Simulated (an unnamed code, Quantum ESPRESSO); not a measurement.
# ZnO (zincite): modes at Γ and the response to a field, part 2 of 4

Which modes does ZnO (zincite) have at the zone centre?

Quantum ESPRESSO 7.5; DFT LDA, scalar-relativistic, plane waves, JTH PAW pseudopotentials.

So far. Step 2 (A first look): A gap of 0.73 eV opens on this mesh, so the crystal is taken as an insulator; the start stands at -7.8 GPa. Step 4 (Ground state): The cell stands at 0.058 GPa, close enough for phonons. The relaxed cell has a = 3.181, c = 5.144 Å (conventional setting).

**5. Linear response at Γ**

At q = 0 one unit cell holds all displacements; symmetry groups them into irreducible representations that are solved one by one. The response to a field gives ε∞ and the Born charges, which polar modes need.

Contents of ph.in:

```
phonons
 &inputph
    prefix='x',
    outdir='./tmp',
    fildyn='g.dyn',
    tr2_ph=1.0d-18,
    epsil=.true.,
 /
0.000000000000 0.000000000000 0.000000000000
```

The run is started by

```bash
> OMP_NUM_THREADS=1 mpirun -n 4 ph.x -nk 4 -in ph.in > ph.out
```

What it wrote:

```text
[banners, grids, parts of the stress and lines that vanish by symmetry left out]
[banner, memory and clock lines left out]
Program PHONON v.7.5

     ./tmp/x.save/

     file Zn.upf: wavefunction(s)  0S 0P 0P 3D 0D renormalized
     file O.upf: wavefunction(s)  0S 2P 0P renormalized

     IMPORTANT: XC functional enforced from input :
     Exchange-correlation= PW
                           (   1   4   0   0   0   0   0)
     Any further DFT definition will be discarded
     Please, verify this is what you really want

     G-vector sticks info

     Reading collected, re-writing distributed wavefunctions in ./tmp/

     Number and degeneracy of irreps per q-point
       N         xq(1)         xq(2)         xq(3)   N irreps
       1   0.000000000   0.000000000   0.000000000       8
        1   1   1   1   2   2   2   2

     Calculation of q =    0.0000000   0.0000000   0.0000000

     phonons

     bravais-lattice index     =            0
     lattice parameter (alat)  =       6.0118  a.u.
     unit-cell volume          =     304.2630 (a.u.)^3
     number of atoms/cell      =            4
     number of atomic types    =            2
     kinetic-energy cut-off    =      50.0000  Ry
     charge density cut-off    =     250.0000  Ry
     convergence threshold     =      1.0E-18
     beta                      =       0.7000
     number of iterations used =            4
     Exchange-correlation= PW
                           (   1   4   0   0   0   0   0)

     celldm(1)=    6.01184  celldm(2)=    0.00000  celldm(3)=    0.00000
     celldm(4)=    0.00000  celldm(5)=    0.00000  celldm(6)=    0.00000

     crystal axes: (cart. coord. in units of alat)
               a(1) = (  1.0000  0.0000  0.0000 )
               a(2) = ( -0.5000  0.8660  0.0000 )
               a(3) = (  0.0000  0.0000  1.6169 )

     reciprocal axes: (cart. coord. in units 2 pi/alat)
               b(1) = (  1.0000  0.5774 -0.0000 )
               b(2) = (  0.0000  1.1547  0.0000 )
               b(3) = (  0.0000 -0.0000  0.6185 )

     Atoms inside the unit cell:

     Cartesian axes

     site n.  atom      mass           positions (alat units)
        1  Zn     65.3800   tau(    1) = (   -0.00000    0.57735    0.80901  )
        2  Zn     65.3800   tau(    2) = (    0.50000    0.28868    0.00054  )
        3  O      15.9990   tau(    3) = (    0.50000    0.28868    0.61230  )
        4  O      15.9990   tau(    4) = (   -0.00000    0.57735    1.42077  )

     Computing dynamical matrix for
                    q = (   0.0000000   0.0000000   0.0000000 )

     13 Sym.Ops. (with q -> -q+G )

     G cutoff =  228.8736  (  20269 G-vectors)     FFT grid: ( 32, 32, 50)
     G cutoff =  183.0989  (  14497 G-vectors)  smooth grid: ( 27, 27, 48)
     number of k points=    48
                       cart. coord. in units 2pi/alat
        k(    1) = (   0.0000000   0.0000000   0.0000000), wk =   0.0041152
        k(    2) = (   0.0000000   0.0000000   0.1030750), wk =   0.0082305
        k(    3) = (   0.0000000   0.0000000   0.2061501), wk =   0.0082305
        [... further k-points left out ...]

     PseudoPot. # 1 for Zn read from file:
     ./pseudo/Zn.upf
     Pseudo is Projector augmented-wave + core cor, Zval = 12.0
     Shape of augmentation charge: SINC**2
     Using radial grid of 1049 points,  6 beta functions with:
                l(1) =   0
                l(2) =   0
                l(3) =   1
                l(4) =   1
                l(5) =   2
                l(6) =   2
     Q(r) pseudized with 0 coefficients

     PseudoPot. # 2 for O  read from file:
     ./pseudo/O.upf
     Pseudo is Projector augmented-wave + core cor, Zval =  6.0
     Shape of augmentation charge: SINC**2
     Using radial grid of  943 points,  4 beta functions with:
                l(1) =   0
                l(2) =   0
                l(3) =   1
                l(4) =   1
     Q(r) pseudized with 0 coefficients

     Mode symmetry, C_6v (6mm)  point group:

     Electric field:
     Dielectric constant
     Born effective charges as d Force / d E

     Atomic displacements:
     There are    8 irreducible representations

     Representation     1      1 modes -  To be done

     Representation     2      1 modes -  To be done

     Representation     3      1 modes -  To be done

     Representation     4      1 modes -  To be done

     Representation     5      2 modes -  To be done

     Representation     6      2 modes -  To be done

     Representation     7      2 modes -  To be done

     Representation     8      2 modes -  To be done

     Alpha used in Ewald sum =   2.3000

     Electric Fields Calculation

      iter #   1   av.it.:   9.5
      thresh= 1.000E-02 alpha_mix =  0.700 |ddv_scf|^2 =  2.813E-08

      iter #   2   av.it.:  16.4
      thresh= 1.677E-05 alpha_mix =  0.700 |ddv_scf|^2 =  6.383E-10

      iter #   3   av.it.:  17.0
      thresh= 2.527E-06 alpha_mix =  0.700 |ddv_scf|^2 =  3.543E-10

      iter #   4   av.it.:  14.0
      thresh= 1.882E-06 alpha_mix =  0.700 |ddv_scf|^2 =  1.345E-11

      iter #   5   av.it.:  16.1
      thresh= 3.667E-07 alpha_mix =  0.700 |ddv_scf|^2 =  1.458E-12

      iter #   6   av.it.:  14.3
      thresh= 1.207E-07 alpha_mix =  0.700 |ddv_scf|^2 =  6.287E-14

      iter #   7   av.it.:  16.1
      thresh= 2.507E-08 alpha_mix =  0.700 |ddv_scf|^2 =  4.138E-16

      iter #   8   av.it.:  17.5
      thresh= 2.034E-09 alpha_mix =  0.700 |ddv_scf|^2 =  1.909E-17

      iter #   9   av.it.:  18.3
      thresh= 4.369E-10 alpha_mix =  0.700 |ddv_scf|^2 =  3.405E-18

      iter #  10   av.it.:  17.8
      thresh= 1.845E-10 alpha_mix =  0.700 |ddv_scf|^2 =  1.848E-19

     End of electric fields calculation

          Dielectric constant in cartesian axis

          (       5.320534857       0.000000000       0.000000000 )
          (      -0.000000000       5.320534858       0.000000000 )
          (       0.000000000       0.000000000       5.206539562 )

          Effective charges (d Force / dE) in cartesian axis without acoustic sum rule applied (asr)

           atom    1  Zn    Mean Z*:        2.08926
      Ex  (        2.07201        0.00000        0.00000 )
      Ey  (        0.00000        2.07201        0.00000 )
      Ez  (        0.00000        0.00000        2.12375 )
           atom    2  Zn    Mean Z*:        2.08926
      Ex  (        2.07201        0.00000        0.00000 )
      Ey  (        0.00000        2.07201       -0.00000 )
      Ez  (       -0.00000       -0.00000        2.12375 )
           atom    3  O     Mean Z*:       -2.09702
      Ex  (       -2.08118       -0.00000        0.00000 )
      Ey  (       -0.00000       -2.08118        0.00000 )
      Ez  (        0.00000        0.00000       -2.12869 )
           atom    4  O     Mean Z*:       -2.09702
      Ex  (       -2.08118       -0.00000        0.00000 )
      Ey  (       -0.00000       -2.08118        0.00000 )
      Ez  (       -0.00000       -0.00000       -2.12869 )

          Effective charges Sum: Mean:       -0.01552
             -0.01835       -0.00000       -0.00000
             -0.00000       -0.01835       -0.00000
              0.00000       -0.00000       -0.00988

          Effective charges (d Force / dE) in cartesian axis with asr applied:
           atom    1  Zn    Mean Z*:        2.09314
      E*x (        2.07660        0.00000       -0.00000 )
      E*y (        0.00000        2.07660        0.00000 )
      E*z (        0.00000        0.00000        2.12622 )
           atom    2  Zn    Mean Z*:        2.09314
      E*x (        2.07660        0.00000       -0.00000 )
      E*y (        0.00000        2.07660       -0.00000 )
      E*z (        0.00000       -0.00000        2.12622 )
           atom    3  O     Mean Z*:       -2.09314
      E*x (       -2.07660       -0.00000        0.00000 )
      E*y (       -0.00000       -2.07660        0.00000 )
      E*z (        0.00000        0.00000       -2.12622 )
           atom    4  O     Mean Z*:       -2.09314
      E*x (       -2.07660       -0.00000        0.00000 )
      E*y (       -0.00000       -2.07660        0.00000 )
      E*z (       -0.00000       -0.00000       -2.12622 )

     Representation #   1 mode #   1

     Self-consistent Calculation

      iter #   1   av.it.:   8.3
      thresh= 1.000E-02 alpha_mix =  0.700 |ddv_scf|^2 =  4.223E-06

      iter #   2   av.it.:  13.4
      thresh= 2.055E-04 alpha_mix =  0.700 |ddv_scf|^2 =  2.042E-08

      iter #   3   av.it.:  14.1
      thresh= 1.429E-05 alpha_mix =  0.700 |ddv_scf|^2 =  1.064E-10

      iter #   4   av.it.:  15.1
      thresh= 1.031E-06 alpha_mix =  0.700 |ddv_scf|^2 =  9.908E-11

[...]
End of self-consistent calculation

     Convergence has been achieved

     Representation #   2 mode #   2

     Self-consistent Calculation

[...]
End of self-consistent calculation

     Convergence has been achieved

     Representation #   3 mode #   3

     Self-consistent Calculation

[...]
End of self-consistent calculation

     Convergence has been achieved

     Representation #   4 mode #   4

     Self-consistent Calculation

[...]
End of self-consistent calculation

     Convergence has been achieved

     Representation #   5 modes #   5   6

     Self-consistent Calculation

[...]
End of self-consistent calculation

     Convergence has been achieved

     Representation #   6 modes #   7   8

     Self-consistent Calculation

[...]
End of self-consistent calculation

     Convergence has been achieved

     Representation #   7 modes #   9  10

     Self-consistent Calculation

[...]
End of self-consistent calculation

     Convergence has been achieved

     Representation #   8 modes #  11  12

     Self-consistent Calculation

      iter #   1   av.it.:   8.6
      thresh= 1.000E-02 alpha_mix =  0.700 |ddv_scf|^2 =  1.238E-06

      iter #   2   av.it.:  15.2
      thresh= 1.113E-04 alpha_mix =  0.700 |ddv_scf|^2 =  1.098E-08

      iter #   3   av.it.:  15.6
      thresh= 1.048E-05 alpha_mix =  0.700 |ddv_scf|^2 =  1.003E-11

      iter #   4   av.it.:  16.3
      thresh= 3.167E-07 alpha_mix =  0.700 |ddv_scf|^2 =  4.619E-13

      iter #   5   av.it.:  16.0
      thresh= 6.796E-08 alpha_mix =  0.700 |ddv_scf|^2 =  1.647E-15

      iter #   6   av.it.:  16.3
      thresh= 4.058E-09 alpha_mix =  0.700 |ddv_scf|^2 =  5.328E-18

      iter #   7   av.it.:  16.0
      thresh= 2.308E-10 alpha_mix =  0.700 |ddv_scf|^2 =  2.274E-19

     End of self-consistent calculation

     Convergence has been achieved

     Number of q in the star =    1
     List of q in the star:
          1   0.000000000   0.000000000   0.000000000

          Dielectric constant in cartesian axis

          (       5.320534857       0.000000000       0.000000000 )
          (      -0.000000000       5.320534858       0.000000000 )
          (       0.000000000       0.000000000       5.206539562 )

          Effective charges (d Force / dE) in cartesian axis without acoustic sum rule applied (asr)

           atom    1  Zn    Mean Z*:        2.08926
      Ex  (        2.07201        0.00000        0.00000 )
      Ey  (        0.00000        2.07201        0.00000 )
      Ez  (        0.00000        0.00000        2.12375 )
           atom    2  Zn    Mean Z*:        2.08926
      Ex  (        2.07201        0.00000        0.00000 )
      Ey  (        0.00000        2.07201       -0.00000 )
      Ez  (       -0.00000       -0.00000        2.12375 )
           atom    3  O     Mean Z*:       -2.09702
      Ex  (       -2.08118       -0.00000        0.00000 )
      Ey  (       -0.00000       -2.08118        0.00000 )
      Ez  (        0.00000        0.00000       -2.12869 )
           atom    4  O     Mean Z*:       -2.09702
      Ex  (       -2.08118       -0.00000        0.00000 )
      Ey  (       -0.00000       -2.08118        0.00000 )
      Ez  (       -0.00000       -0.00000       -2.12869 )

          Effective charges Sum: Mean:       -0.01552
             -0.01835       -0.00000       -0.00000
             -0.00000       -0.01835       -0.00000
              0.00000       -0.00000       -0.00988

          Effective charges (d Force / dE) in cartesian axis with asr applied:
           atom    1  Zn    Mean Z*:        2.09314
      E*x (        2.07660        0.00000       -0.00000 )
      E*y (        0.00000        2.07660        0.00000 )
      E*z (        0.00000        0.00000        2.12622 )
           atom    2  Zn    Mean Z*:        2.09314
      E*x (        2.07660        0.00000       -0.00000 )
      E*y (        0.00000        2.07660       -0.00000 )
      E*z (        0.00000       -0.00000        2.12622 )
           atom    3  O     Mean Z*:       -2.09314
      E*x (       -2.07660       -0.00000        0.00000 )
      E*y (       -0.00000       -2.07660        0.00000 )
      E*z (        0.00000        0.00000       -2.12622 )
           atom    4  O     Mean Z*:       -2.09314
      E*x (       -2.07660       -0.00000        0.00000 )
      E*y (       -0.00000       -2.07660        0.00000 )
      E*z (       -0.00000       -0.00000       -2.12622 )

     Diagonalizing the dynamical matrix

     q = (    0.000000000   0.000000000   0.000000000 )

 **************************************************************************
     freq (    1) =      -0.056206 [THz] =      -1.874833 [cm-1]
     freq (    2) =      -0.023254 [THz] =      -0.775669 [cm-1]
     freq (    3) =      -0.023254 [THz] =      -0.775669 [cm-1]
     freq (    4) =       2.700158 [THz] =      90.067574 [cm-1]
     freq (    5) =       2.700158 [THz] =      90.067574 [cm-1]
     freq (    6) =       7.876284 [THz] =     262.724546 [cm-1]
     freq (    7) =      11.843010 [THz] =     395.040299 [cm-1]
     freq (    8) =      12.384605 [THz] =     413.105963 [cm-1]
     freq (    9) =      12.384605 [THz] =     413.105963 [cm-1]
     freq (   10) =      13.380260 [THz] =     446.317448 [cm-1]
     freq (   11) =      13.380260 [THz] =     446.317448 [cm-1]
     freq (   12) =      16.713683 [THz] =     557.508471 [cm-1]
 **************************************************************************

     Mode symmetry, C_6v (6mm)  point group:

     freq (   1-   1) =         -1.9  [cm-1]   --> A_1             I+R
     freq (   2-   3) =         -0.8  [cm-1]   --> E_1             I+R
     freq (   4-   5) =         90.1  [cm-1]   --> E_2             R
     freq (   6-   6) =        262.7  [cm-1]   --> B_1
     freq (   7-   7) =        395.0  [cm-1]   --> A_1             I+R
     freq (   8-   9) =        413.1  [cm-1]   --> E_1             I+R
     freq (  10-  11) =        446.3  [cm-1]   --> E_2             R
     freq (  12-  12) =        557.5  [cm-1]   --> B_1
```

Read from the output:

| Item | Value |
| --- | --- |
| miss of the charge sum rule | 0.01834 e |
| largest acoustic frequency at the zone centre before the sum rule | -1.87 cm⁻¹ |
| highest optical zone-centre mode (no LO-TO term) | 557.5 cm⁻¹ |
| lowest optical zone-centre mode | 90.07 cm⁻¹ |
| mean high-frequency dielectric constant | 5.282 |
| largest Born charge in size (third of the trace) | 2.097 e |

Born charge (rows field, columns displacement), before the sum rule (e), principal values of the symmetric part by kind of site:

```tsv
atom	atoms with these values	low	middle	high	mean
Zn1	2	2.07	2.07	2.12	2.09
O3	2	-2.13	-2.08	-2.08	-2.10
```

In full for O3:

```
-2.08  0.00  0.00
 0.00 -2.08  0.00
 0.00  0.00 -2.13
```

High-frequency dielectric tensor:

```
5.32 0.00 0.00
0.00 5.32 0.00
0.00 0.00 5.21
```

The acoustic modes at Γ come out as far as 1.9 cm⁻¹ from zero, where they should vanish, a small numerical error; the Born charges miss their sum rule by 0.018 e, which is good.

**6. Zone-centre analysis**

A rigid shift of the crystal must cost nothing, but grids and finite bases break this; the acoustic sum rule is imposed before the matrix is diagonalised again. With Born charges the intensities follow, and the static dielectric tensor.

Contents of dynmat.in:

```
 &input
    fildyn='g.dyn',
    asr='crystal',
    fileig='dynmat.eig',
    lperm=.true.,
 /
```

The run is started by

```bash
> dynmat.x -in dynmat.in > dynmat.out
```

What it wrote:

```text
[banner, memory and clock lines left out]
Program DYNMAT v.7.5

     Reading Dynamical Matrix from file g.dyn
     ...Force constants read
     ...epsilon and Z* read
     Acoustic Sum Rule: || Z*(ASR) - Z*(orig)|| =    1.388156E-02
     Acoustic Sum Rule: ||dyn(ASR) - dyn(orig)||=    7.345954E-05
     A direction for q was not specified:TO-LO splitting will be absent

     Polarizability (A^3 units)
     multiply by 0.411944 for Clausius-Mossotti correction
        15.501732   -0.000000    0.000000
         0.000000   15.501732    0.000000
         0.000000    0.000000   15.092726

     IR activities are in (D/A)^2/amu units

# mode   [cm-1]    [THz]      IR
    1      0.00    0.0000    0.0000
    2      0.00    0.0000    0.0000
    3      0.00    0.0000    0.0000
    4     90.07    2.7002    0.0000
    5     90.07    2.7002    0.0000
    6    262.72    7.8763    0.0000
    7    395.01   11.8420   16.2290
    8    413.10   12.3843   15.4802
    9    413.10   12.3843   15.4802
   10    446.32   13.3803    0.0000
   11    446.32   13.3803    0.0000
   12    557.51   16.7137    0.0000

Electronic dielectric permittivity tensor (relative, adimensional)
         5.320535   -0.000000    0.000000
         0.000000    5.320535    0.000000
         0.000000    0.000000    5.206540

 ... with zone-center polar mode contributions
         9.611701    0.000000   -0.000000
         0.000000    9.611701    0.000000
        -0.000000    0.000000   10.126780

[end of the log left out, with the tail of the file of modes that dynmat.x writes under the same name]
```

Read from the output:

```
mean static dielectric constant : 9.783
```

Unit eigenvectors of the mass-weighted matrix after the sum rule; no LO-TO term. Modes at Γ, with each element's share of the kinetic energy:

```tsv
mode	frequency (cm⁻¹)	symmetry	Zn %	O %
1	0.0	acoustic	80	20
2	0.0	acoustic	80	20
3	0.0	acoustic	80	20
4	90.1	E2	85	15
5	90.1	E2	85	15
6	262.7	B1	98	2
7	395.0	A1	20	80
8	413.1	E1	20	80
9	413.1	E1	20	80
10	446.3	E2	15	85
11	446.3	E2	15	85
12	557.5	B1	2	98
```

Displacements in mode 4 (90.1 cm⁻¹), the largest set to 1:
```
Zn1  1.00  0.40  0.00
Zn2 -1.00 -0.40  0.00
O3   0.84  0.34  0.00
O4  -0.84 -0.34  0.00
```

Displacements in mode 10 (446.3 cm⁻¹), the largest set to 1:
```
Zn1 -0.21 -0.02  0.00
Zn2  0.21  0.02  0.00
O3   1.00  0.10  0.00
O4  -1.00 -0.10  0.00
```

Degenerate modes summed, no LO-TO term. Lines of the infrared spectrum (strongest = 100):

```tsv
position (cm⁻¹)	lines merged	label	IR intensity, relative
90	2	E2	0.0
263	1	B1	0.0
395	1	A1	52
413	2	E1	100
446	2	E2	0.0
558	1	B1	0.0
```

Static dielectric tensor (ions relaxed, fixed cell):

```
 9.61  0.00  0.00
 0.00  9.61  0.00
 0.00  0.00 10.13
```

The rule moves no optical mode by more than 0.1 cm⁻¹.

**7. Sum rules set otherwise: a sum rule for molecules or wires on a crystal**

This rule also removes rotations, which suits molecules and not a crystal; it is tried to see the harm.

Contents of dynmat.in:

```
 &input
    fildyn='g.dyn',
    asr='zero-dim',
    fileig='dynmat.eig',
    lperm=.true.,
 /
```

The run is started by

```bash
> dynmat.x -in dynmat.in > dynmat.out
```

What it wrote:

```text
[banner, memory and clock lines left out]
Program DYNMAT v.7.5

     Reading Dynamical Matrix from file g.dyn
     ...Force constants read
     ...epsilon and Z* read
     Acoustic Sum Rule: || Z*(ASR) - Z*(orig)|| =    4.689528E+00
     Acoustic Sum Rule: ||dyn(ASR) - dyn(orig)||=    5.947161E-01
     A direction for q was not specified:TO-LO splitting will be absent

     Polarizability (A^3 units)
     multiply by 0.411944 for Clausius-Mossotti correction
        15.501732   -0.000000    0.000000
         0.000000   15.501732    0.000000
         0.000000    0.000000   15.092726

     IR activities are in (D/A)^2/amu units

# mode   [cm-1]    [THz]      IR
    1     -0.00   -0.0000    0.0000
    2     -0.00   -0.0000    0.0000
    3      0.00    0.0000    0.0000
    4      0.00    0.0000    0.0000
    5      0.00    0.0000    0.0000
    6      0.00    0.0000    0.0000
    7    101.93    3.0557    0.0089
    8    118.71    3.5588    0.0000
    9    295.68    8.8643    0.8033
   10    395.01   11.8420   16.2290
   11    425.78   12.7645    9.7426
   12    549.78   16.4819    0.6692

Electronic dielectric permittivity tensor (relative, adimensional)
         5.320535   -0.000000    0.000000
         0.000000    5.320535    0.000000
         0.000000    0.000000    5.206540

 ... with zone-center polar mode contributions
         7.662120   -1.351915   -0.000000
        -1.351915    6.101063   -0.000000
        -0.000000   -0.000000   10.126780

[end of the log left out, with the tail of the file of modes that dynmat.x writes under the same name]
```

The program raised no error, yet the settings are not those of a careful run.

The fault: a sum rule for molecules or wires on a crystal; 3 optical modes are projected out to zero frequency, as if they were rotations, and the static dielectric tensor is spoilt.

For a crystal the rule has to be 'simple' or 'crystal'.

Zone-centre frequencies as printed; negative means imaginary. Modes:

```tsv
mode	frequency (cm⁻¹)
1	0
2	0
3	0
4	0
5	0
6	0
7	101.9
8	118.7
9	295.7
10	395
11	425.8
12	549.8
```

(Part 2 of 4 ends here.)

[Host names and launcher messages were left out of these logs when they were recorded.]

[Logs are printed without paths, hosts, clocks, repeated set-up lines and the standing remarks that a program may print on its own settings, such as how far it seeks lower states.]

[Hosts, paths, dates, database ids (printed as entryN), source tags and the programs' standing remarks are cut or masked in the printed files.]
